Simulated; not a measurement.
## C chain started as a zigzag: period, moment and channels by functional

How many channels does the C chain started as a zigzag carry, and how sure is the answer?

Program: an electronic-structure code. Level of theory: DFT PBE, plane waves, PAW; relaxation of a chain's period, in the first sound run; inputs show where later runs differ. Results are calculated unless marked as measured.

**1. The starting structure**

The cell holds 2 atoms: 2 C. Its edges and angles: a = 9.000 Å, b = 7.500 Å, c = 2.550 Å, α = 90.0°, β = 90.0°, γ = 90.0°. Vacuum lies along a and b. The structure's axis is c.

**2. Relaxation of atoms and period, level PBE, cutoff 420 eV**

Band widths follow the bond lengths, so the chain is relaxed first. The atoms and the third cell vector are free; the box across stays fixed as vacuum. Moments are seeded so that a magnetic state can form if it lies lower. A Fermi-Dirac smearing is set since the result may be a metal. The pressure printed is a third of the stress's trace over the whole box, vacuum included; only the stress along the axis is relaxed.

File input.yaml:

```yaml
crystal:
  lattice:
    - [9.0, 0.0, 0.0]
    - [0.0, 7.5, 0.0]
    - [0.0, 0.0, 2.5499526482]
  atoms:
    - { symbol: C, position: [0.462337948, 0.5, 0.0], spin: 0.3 }
    - { symbol: C, position: [0.537662052, 0.5, 0.5], spin: 0.3 }
magnetization:
  spin_polarized: true
kpoints:
  mp_grid: { grid: [1, 1, 32] }
scf:
  occupations: { method: fermi_dirac, width: 0.05 }
hamiltonian:
  xc: pbe
relax:
  cell: { fix: [a, b, alpha, beta, gamma] }
  max_steps: 60
```

Launch:

```console
$ dft run input.yaml --threads 4 --pin off --max-ram 8192MiB --backend cpu --events-out ev --progress --plain --runs-dir out
```

Numbers of over 12 decimals in the logs are rounded to 6 here.

What it wrote:

```text
Engine: dft, aarch64-unknown-linux-gnu
Pseudopotentials: kind: paw
Pseudopotential: C, paw, valence charge 4, recommended cutoff 420 eV (normal), C.paw
Functional definition: PBE
  parameter kappa = 0.804
  parameter beta = 0.066725
  exchange = pbe_x(kappa = kappa, mu = beta*pi^2/3)
  correlation = pbe_c(beta = beta)
Crystal: 2 atoms, lattice volume = 172.122 Å³
Basis set: ecut = 420 eV, 3375 PW (Γ), exchange–correlation on 128×108×36 points (8 copies of the dense FFT grid, shifted against one another)
Bands: 9, of which v1, the nominal top of the filled ones, is band 4 counted from 1 (3 counted from 0)
Symmetry: 8 space group operations
Space group: Pmma (ITA 51), of the structure as read, at distance tolerance 5.6e-5 Å
Magnetic group: BNS 51.289 (UNI 387), of the structure as read, at distance tolerance 5.6e-5 Å
k-points: 17 of 32
Non-local potential: C, projectors of the file, l = 0: 2, l = 1: 2, l = 2: 1
PAW form: soft (Blöchl's): semilocal exchange-correlation on the pseudo side does not see the compensation charge
PAW one-centre angular grid: C, 110 points (default); XC on 64 Gauss nodes
Initial density: superposition of atomic densities (neutral atoms: chi_scale 0, normalization atom)
Starting moments: Σ|m| = 0.6 μB on 2 of 2 sites
Initial wavefunctions: pseudopotential atomic-orbital guess
Functional: x = pbe(κ = 0.804, μ = 0.219515), c = pbe(β = 0.066725)
SCF iter   1: F=—  HF=-498.680583 eV  |F-HF|=—  |Δ(HF+E_count)|=         —  Δρ=1.90e-2 (↑1.29e-2 ↓1.90e-2)  dr2=1.50e0  dr2_m=5.01e-2  M=0.124 μB ∫|m|=0.126 μB  β_m=0.30  ethr=3.10e-3  ⟨swp⟩=6.2  Hψ=2316  notcnv=0
preconditioner: auto → LDOS  [metal: Δε(μ)=0.089 eV  Ē_g=11.909 eV  σ=0.050 eV  W_gap=0.42  n_scr=14 (ndim 8)  ℏωp=7.1 eV  f_vac=0.708  D(μ)=0.74/eV (n_scr^D=4)]
spin=Collinear: LDOS preconditioning applied to the charge; magnetization (m = ρ↑ − ρ↓) channel mixes plain (no charge-response kernel on spin).
SCF iter   2: F=—  HF=-498.348046 eV  |F-HF|=—  |Δ(HF+E_count)|=   3.33e-1  Δρ=1.28e-2 (↑8.38e-3 ↓1.28e-2)  dr2=6.42e-1  dr2_m=2.74e-2  M=0.103 μB ∫|m|=0.105 μB  β_m=0.30  ethr=3.10e-3  ⟨swp⟩=3.1  Hψ=846  notcnv=0  defer=22
preconditioner: auto → none  [insulator: Δε(μ)=0.124 eV  Ē_g=11.979 eV  σ=0.050 eV  W_gap=0.54  n_scr=14 (ndim 8)  ℏωp=7.3 eV  f_vac=0.722  D(μ)=0.58/eV (n_scr^D=2)  ε∞_Penn≈1.4]
SCF iter   3: F=—  HF=-498.106481 eV  |F-HF|=—  |Δ(HF+E_count)|=   2.42e-1  Δρ=3.66e-3 (↑3.66e-3 ↓3.60e-3)  dr2=1.39e-2  dr2_m=1.41e-2  M=0.096 μB ∫|m|=0.097 μB  β_m=0.30  ethr=3.10e-3  ⟨swp⟩=2.3  Hψ=597  notcnv=0  defer=22
SCF iter   4: F=—  HF=-498.120159 eV  |F-HF|=—  |Δ(HF+E_count)|=   1.37e-2  Δρ=2.65e-3 (↑2.38e-3 ↓2.65e-3)  dr2=1.74e-3  dr2_m=9.26e-3  M=0.067 μB ∫|m|=0.068 μB  β_m=0.30  ethr=1.74e-4  ⟨swp⟩=2.9  Hψ=743  notcnv=0  defer=21
SCF iter   5: F=—  HF=-498.125339 eV  |F-HF|=—  |Δ(HF+E_count)|=   5.18e-3  Δρ=1.96e-3 (↑1.96e-3 ↓1.88e-3)  dr2=4.39e-4  dr2_m=5.65e-3  M=0.051 μB ∫|m|=0.052 μB  β_m=0.30  ethr=2.17e-5  ⟨swp⟩=2.6  Hψ=498  notcnv=0  defer=21
SCF iter   6: F=—  HF=-498.128194 eV  |F-HF|=—  |Δ(HF+E_count)|=   2.85e-3  Δρ=1.44e-3 (↑1.39e-3 ↓1.44e-3)  dr2=6.71e-5  dr2_m=3.13e-3  M=0.045 μB ∫|m|=0.046 μB  β_m=0.30  ethr=5.48e-6  ⟨swp⟩=2.3  Hψ=566  notcnv=0  defer=21
SCF iter   7: F=—  HF=-498.129577 eV  |F-HF|=—  |Δ(HF+E_count)|=   1.38e-3  Δρ=1.13e-3 (↑1.13e-3 ↓1.12e-3)  dr2=2.25e-5  dr2_m=2.00e-3  M=0.034 μB ∫|m|=0.035 μB  β_m=0.30  ethr=8.39e-7  ⟨swp⟩=2.7  Hψ=452  notcnv=0  defer=21
Mixer restart at iter 7: flushing history
spin-set hold released at iteration 7 (site moments contracting): the magnetisation degrees of freedom join the quasi-Newton model from the next iteration; the mixer history was flushed
SCF iter   8: F=—  HF=-498.130456 eV  |F-HF|=—  |Δ(HF+E_count)|=   8.80e-4  Δρ=8.92e-4 (↑8.92e-4 ↓8.80e-4)  dr2=2.63e-5  dr2_m=1.23e-3  M=0.027 μB ∫|m|=0.028 μB  β_m=0.59  ethr=2.81e-7  ⟨swp⟩=2.4  Hψ=382  notcnv=0  defer=21
SCF iter   9: F=—  HF=-498.131867 eV  |F-HF|=—  |Δ(HF+E_count)|=   1.41e-3  Δρ=1.34e-4 (↑1.11e-4 ↓1.34e-4)  dr2=6.41e-6  dr2_m=2.22e-5  M=0.004 μB ∫|m|=0.005 μB  β_m=0.65  ethr=2.81e-7  ⟨swp⟩=2.6  Hψ=473  notcnv=0  defer=21
SCF iter  10: F=—  HF=-498.131889 eV  |F-HF|=—  |Δ(HF+E_count)|=   2.23e-5  Δρ=4.90e-5 (↑4.59e-5 ↓4.90e-5)  dr2=5.71e-7  dr2_m=3.37e-6  M=0.001 μB ∫|m|=0.001 μB  β_m=0.83  ethr=8.02e-8  ⟨swp⟩=2.0  Hψ=430  notcnv=0  defer=21
SCF iter  11: F=—  HF=-498.131894 eV  |F-HF|=—  |Δ(HF+E_count)|=   4.79e-6  Δρ=8.04e-6 (↑8.04e-6 ↓5.37e-6)  dr2=1.84e-7  dr2_m=2.03e-8  M=0.000 μB ∫|m|=0.000 μB  β_m=0.82  ethr=7.13e-9  ⟨swp⟩=2.6  Hψ=454  notcnv=0  defer=21
SCF iter  12: F=—  HF=-498.131894 eV  |F-HF|=—  |Δ(HF+E_count)|=   3.65e-8  Δρ=2.22e-6 (↑2.22e-6 ↓1.22e-6)  dr2=1.24e-8  dr2_m=2.08e-9  M=0.000 μB ∫|m|=0.000 μB  β_m=0.82  ethr=1.25e-9  ⟨swp⟩=4.0  Hψ=837  notcnv=0
SCF iter  13: F=—  HF=-498.131894 eV  |F-HF|=—  |Δ(HF+E_count)|=   1.34e-9  Δρ=4.49e-7 (↑2.56e-7 ↓4.49e-7)  dr2=3.63e-10  dr2_m=1.45e-10  M=0.000 μB ∫|m|=0.000 μB  β_m=0.80  ethr=1.55e-10  ⟨swp⟩=3.4  Hψ=738  notcnv=0
SCF iter  14: F=—  HF=-498.131894 eV  |F-HF|=—  |Δ(HF+E_count)|=  6.57e-11  Δρ=1.28e-7 (↑1.28e-7 ↓1.24e-7)  dr2=4.31e-13  dr2_m=2.48e-11  M=0.000 μB ∫|m|=0.000 μB  β_m=0.90  ethr=4.53e-12  ⟨swp⟩=2.4  Hψ=601  notcnv=0
SCF iter  15: F=-498.131894 eV  HF=-498.131894 eV  |F-HF|=6.25e-13  |Δ(HF+E_count)|=  4.45e-11  Δρ=1.19e-8 (↑1.12e-8 ↓1.19e-8)  dr2=3.72e-14  dr2_m=1.97e-13  M=-0.000 μB ∫|m|=0.000 μB  ethr=1.00e-12  ⟨swp⟩=2.0  Hψ=578  notcnv=0
WARN: the starting moments were not kept: the SCF closed with an absolute magnetisation of 4.6e-7 μB, where they sum to 0.6 μB in size (2 sites). That is at most 0.1 of that sum. Measured as dr2_m measures the in/out step, that magnetisation stands 5.2e-14 eV from none, at or under the dr2_threshold of 1.0e-7 eV: it is no larger than a step whose dr2_m would equal this threshold. The system may hold no moment; this S [...]
SCF 1 converged in 15 iterations: F = -498.131894 eV  dr2 = 3.72e-14
  greatest PAW one-centre occupation: 0.690 electrons in one spin orbital (limit 2), on the C atom at site 1 (counted from 0), in its partial waves of l = 0
relax step   1: F+E_penalty+E_count = -498.13189364 eV  Δ(F+E_penalty+E_count) = +0.000e0 eV  max|allowed force component| = 6.607e0 eV/Å  Δτ_max = 0.0000 Å  P = -3.280 GPa  Ω = 172.122 Å³  fix = [a, b, alpha, beta, gamma]  reactions: a -4.169, b +0.017 GPa  (15 SCF iters, dr2 threshold 1.00e-7 eV, accepted)
Crystal: 2 atoms, lattice volume = 172.979 Å³
[...]
iter 8 did not close the SCF: its close was put off for a magnetic moment that had not settled (scf_convergence_deferred on its scf_iter line)
SCF iter   8: F=-499.547210 eV  HF=-499.547210 eV  |F-HF|=3.14e-10  |Δ(HF+E_count)|=   6.26e-9  Δρ=5.28e-7 (↑5.28e-7 ↓3.45e-7)  dr2=6.38e-10  dr2_m=5.73e-11  M=-0.000 μB ∫|m|=0.000 μB  β_m=0.91  ethr=2.40e-10  ⟨swp⟩=1.9  Hψ=905  notcnv=0
SCF iter   9: F=-499.547210 eV  HF=-499.547210 eV  |F-HF|=2.27e-13  |Δ(HF+E_count)|=  1.70e-10  Δρ=3.10e-8 (↑2.73e-8 ↓3.10e-8)  dr2=1.35e-12  dr2_m=6.70e-13  M=-0.000 μB ∫|m|=0.000 μB  ethr=7.97e-12  ⟨swp⟩=1.0  Hψ=865  notcnv=0
the starting moments were not kept: the SCF closed with an absolute magnetisation of 3.4e-7 μB, where they sum to 0.6 μB in size (2 sites). That is at most 0.1 of that sum. Measured as dr2_m measures the in/out step, that magnetisation stands 5.2e-14 eV from none, at or under the dr2_threshold of 2.0e-7 eV: it is no larger than a step whose dr2_m would equal this threshold.
SCF 3 converged in 9 iterations: F = -499.547210 eV  dr2 = 1.35e-12
  greatest PAW one-centre occupation: 0.728 electrons in one spin orbital (limit 2), on the C atom at site 1 (counted from 0), in its partial waves of l = 0
relax step   3: F+E_penalty+E_count = -499.54720956 eV  Δ(F+E_penalty+E_count) = -5.835e-1 eV  max|allowed force component| = 4.152e-1 eV/Å  Δτ_max = 0.1401 Å  P = +3.473 GPa  Ω = 164.541 Å³  energy of the carried Pulay correction = +2.522e-3 eV  fix = [a, b, alpha, beta, gamma]  reactions: a -0.102, b +0.014 GPa  (9 SCF iters, dr2 threshold 2.00e-7 eV, accepted)
[...]
relax step   4: F+E_penalty+E_count = -499.88204109 eV  Δ(F+E_penalty+E_count) = -3.348e-1 eV  max|allowed force component| = 6.051e-1 eV/Å  Δτ_max = 0.0613 Å  P = -0.115 GPa  Ω = 173.001 Å³  energy of the carried Pulay correction = -2.853e-4 eV  fix = [a, b, alpha, beta, gamma]  reactions: a -0.086, b +0.003 GPa  (9 SCF iters, dr2 threshold 2.00e-7 eV, accepted)
[...]
relax step   5: F+E_penalty+E_count = -499.91715999 eV  Δ(F+E_penalty+E_count) = -3.512e-2 eV  max|allowed force component| = 2.473e-3 eV/Å  Δτ_max = 0.0585 Å  P = +0.052 GPa  Ω = 173.016 Å³  energy of the carried Pulay correction = -2.902e-4 eV  fix = [a, b, alpha, beta, gamma]  reactions: a -0.022, b +0.002 GPa  (8 SCF iters, dr2 threshold 2.00e-7 eV, accepted)
[...]
relax step   6: F+E_penalty+E_count = -499.91715205 eV  Δ(F+E_penalty+E_count) = +7.937e-6 eV  max|allowed force component| = 3.943e-5 eV/Å  Δτ_max = 0.0002 Å  P = -0.036 GPa  Ω = 173.212 Å³  energy of the carried Pulay correction = -3.536e-4 eV  fix = [a, b, alpha, beta, gamma]  reactions: a -0.022, b +0.002 GPa  (7 SCF iters, dr2 threshold 7.81e-8 eV, accepted)
[...]
relax step   7: F+E_penalty+E_count = -499.91719043 eV  Δ(F+E_penalty+E_count) = -3.838e-5 eV  max|allowed force component| = 1.958e-5 eV/Å  Δτ_max = 0.0000 Å  P = -0.007 GPa  Ω = 173.148 Å³  energy of the carried Pulay correction = -3.328e-4 eV  fix = [a, b, alpha, beta, gamma]  reactions: a -0.022, b +0.002 GPa  (6 SCF iters, dr2 threshold 1.88e-8 eV, accepted)
Initial wavefunctions: pseudopotential atomic-orbital guess (no wavefunctions were taken with the density)
iter 1 solved again at ethr=1.01e-7 eV; its pass at ethr=3.10e-3 eV (dr2=8.05e-6 eV) is discarded
SCF iter   1: F=—  HF=-499.917510 eV  |F-HF|=—  |Δ(HF+E_count)|=         —  Δρ=6.30e-6 (↑6.29e-6 ↓6.30e-6)  dr2=2.83e-8  dr2_m=2.74e-12  M=0.000 μB ∫|m|=0.000 μB  β_m=0.30  ethr=1.01e-7  ⟨swp⟩=3.5  Hψ=3156  notcnv=0
preconditioner: auto → LDOS  [metal: Δε(μ)=0.000 eV  Ē_g=14.658 eV  σ=0.050 eV  W_gap=0.00  n_scr=14 (ndim 8)  ℏωp=8.0 eV  f_vac=0.769  D(μ)=1.25/eV (n_scr^D=8)]
spin=Collinear: LDOS preconditioning applied to the charge; magnetization (m = ρ↑ − ρ↓) channel mixes plain (no charge-response kernel on spin).
SCF iter   2: F=—  HF=-499.917512 eV  |F-HF|=—  |Δ(HF+E_count)|=   1.98e-6  Δρ=4.42e-6 (↑4.42e-6 ↓4.42e-6)  dr2=1.37e-8  dr2_m=2.36e-12  M=0.000 μB ∫|m|=0.000 μB  β_m=0.64  ethr=3.54e-10  ⟨swp⟩=2.2  Hψ=412  notcnv=0
SCF iter   3: F=—  HF=-499.917514 eV  |F-HF|=—  |Δ(HF+E_count)|=   2.60e-6  Δρ=1.46e-7 (↑1.46e-7 ↓1.35e-7)  dr2=3.60e-11  dr2_m=5.90e-13  M=0.000 μB ∫|m|=0.000 μB  β_m=0.71  ethr=1.71e-10  ⟨swp⟩=2.9  Hψ=442  notcnv=0
SCF iter   4: F=-499.917514 eV  HF=-499.917514 eV  |F-HF|=3.04e-10  |Δ(HF+E_count)|=   1.15e-8  Δρ=3.81e-8 (↑3.81e-8 ↓3.13e-8)  dr2=1.28e-12  dr2_m=2.94e-13  M=0.000 μB ∫|m|=0.000 μB  ethr=1.00e-12  ⟨swp⟩=6.4  Hψ=1105  notcnv=0
the starting moments were not kept: the SCF closed with an absolute magnetisation of 1.6e-6 μB, where they sum to 0.6 μB in size (2 sites). That is at most 0.1 of that sum. Measured as dr2_m measures the in/out step, that magnetisation stands 7.2e-13 eV from none, at or under the dr2_threshold of 2.0e-11 eV: it is no larger than a step whose dr2_m would equal this threshold.
SCF 8 converged in 4 iterations: F = -499.917514 eV  dr2 = 1.28e-12
relax step   8: F+E_penalty+E_count = -499.91751446 eV  Δ(F+E_penalty+E_count) = -3.240e-4 eV  max|allowed force component| = 1.951e-5 eV/Å  Δτ_max = 0.0000 Å  P = +0.007 GPa  Ω = 173.148 Å³  fix = [a, b, alpha, beta, gamma]  reactions: a +0.001, b +0.020 GPa  stress off target by 3.90e-4 GPa on what of the cell is left free  SCF on the basis re-selected at this cell (its energy is not comparable with the rows above)  (4 SCF iters)
basis re-selected at this cell: Δ(F+E_penalty+E_count) = -3.240e-4 eV, ΔP = +0.014 GPa vs the last step (what re-selecting the basis moved, of the pressure what is left beyond the Pulay correction that the steps carried, after the strain that the cell walked since its last selection, with what the two solves' SCF thresholds leave and, on support functions, any second-order correction that the steps lacked; it is no m [...]
SCF converged after 4 iterations
Magnetization: 0.0000 μB (4.0000 up, 4.0000 down)
Absolute magnetization: 0.0000 μB (∫|ρ↑−ρ↓|, with the PAW one-centre terms)
Spin contamination: 0.0000 ħ² per cell (⟨S²⟩ above its minimum at these occupations)
Per-site moments (μB) at R_I (Å): [(2.415296385238192e-7, 0.529062), (2.4152963851971303e-7, 0.529062)]
Free energy (F): -499.917514 eV
Harris-Foulkes:  -499.917514 eV  (|F-HF|=3.04e-10)
Internal energy: -499.908849 eV  (E = F + TS)
E sigma→0 (E₀):  -499.913182 eV
Entropy (-TS):   -0.008665 eV (-4.333 meV/atom)
Fermi energy:    -4.040837 eV
--- Per-component energies (eV) ---
  E_band       = -98.394229
  E_kinetic    = 176.886938
  E_local      = -995.992995  (includes V_loc(G=0)·N_el)
  E_nonlocal   = 55.824118
  E_hartree    = 396.876346
  E_xc         = -93.315487
  E_vxc        = -115.096667  (∫ρ·V_xc dr)
  E_paw        = -198.843099  (= ΣΔE_a)
  E_vpaw       = -13.768333  (= ΣTr[D̂ρ^β])
  E_aug_tail   = 0.000017  (compensation charges beyond the density's cutoff)
  E_ewald      = 158.655314
  E_smearing   = -0.008665  (= −TS)
  E_closure    = -0.000000  (closes the sum)
  Σ components = -499.917514   (vs F -499.917514, Δ=0.00e0)
--- Forces (eV/Å), atoms counted from 1 ---
  atom   1  C      0.00001951     0.00000000     0.00000000
  atom   2  C     -0.00001951     0.00000000     0.00000000
  max |Σ_I F_I| component: 0.00e0 eV/Å
--- Stress (GPa, compression-positive) ---
        0.000579       0.000000       0.000000
        0.000000       0.019772       0.000000
        0.000000       0.000000       0.000390
  P = ⅓ Tr σ = 0.0069 GPa (0.069 kbar)
--- Relaxed structure (7 steps of the walk, 7 accepted, 1 SCFs on fresh bases) ---
  F+E_penalty+E_count = -499.91751446 eV   max|allowed force component| = 1.951e-5 eV/Å   (the final SCF, on the basis selected at the relaxed cell)
  cell:  # Å, volume = 173.1477 Å³
    - [9.0, 0.0, 0.0]
    - [0.0, 7.5, 0.0]
    - [0.0, 0.0, 2.565151]
  atoms:
    - { symbol: C, position: [0.500000, 0.5, 0.0] }
    - { symbol: C, position: [0.500000, 0.5, 0.500000] }
```

Wall time 8.7 s (4 threads of Arm Neoverse V2, shared host); peak memory 0.39 GiB; 32 s of CPU time.

Relaxation path:

| step | energy less that of the first step (eV) | largest force component (eV/Å) | pressure (GPa) | volume (Å³) |
| --- | --- | --- | --- | --- |
| 1 | 0.0000 | 6.6073 | -3.28 | 172.12 |
| 2 | -0.8318 | 4.3963 | -2.46 | 172.98 |
| 3 | -1.4153 | 0.4152 | 3.47 | 164.54 |
| 4 | -1.7501 | 0.6051 | -0.12 | 173.00 |
| 5 | -1.7853 | 0.0025 | 0.05 | 173.02 |
| 6 | -1.7853 | 0.0000 | -0.04 | 173.21 |
| 7 | -1.7853 | 0.0000 | -0.01 | 173.15 |
| 8* | -1.7856 | 0.0000 | 0.01 | 173.15 |

Relaxation steps marked * repeat the geometry before them on a plane-wave basis chosen anew for their cell, so energy and pressure can jump there.

Forces are held to the 8 operations that the run works with; a distortion that breaks them can't arise in this run.

| cell as run | before | after | change |
| --- | --- | --- | --- |
| c (Å) | 2.550 | 2.565 | +0.6 % |

The atoms that moved most (Å, along periodic axes as changes of fractional coordinates times the final cell, across vacuum about the mean position):

| atom | dx | dy | dz | length |
| --- | --- | --- | --- | --- |
| C1 | 0.339 | 0.000 | 0.000 | 0.339 |
| C2 | -0.339 | 0.000 | 0.000 | 0.339 |

The relaxed structure:

```cif
data_structure
_symmetry_space_group_name_H-M 'P 1'
_symmetry_Int_Tables_number 1
_cell_length_a 9.0000
_cell_length_b 7.5000
_cell_length_c 2.5652
_cell_angle_alpha 90.000
_cell_angle_beta 90.000
_cell_angle_gamma 90.000
_cell_volume 173.15
loop_
_atom_site_label
_atom_site_type_symbol
_atom_site_fract_x
_atom_site_fract_y
_atom_site_fract_z
_atom_site_occupancy
C1 C 0.50000 0.50000 0.00000 1
C2 C 0.50000 0.50000 0.50000 1
```

This step gave:

```
energy at zero smearing    : -499.9132 eV
cell length along the wire : 2.565 Å
```

The cell's length comes to 2.565 Å with no moment. The two atoms stand evenly on a line, so the true period is half of it.

(Part 1 of 3 ends here.)

[Logs are printed without paths, hosts, clocks, repeated set-up lines and the standing remarks that a program may print on its own settings, such as how far it seeks lower states.]

[Hosts, paths, dates, database ids (printed as entryN), source tags and the programs' standing remarks are cut or masked in the printed files.]
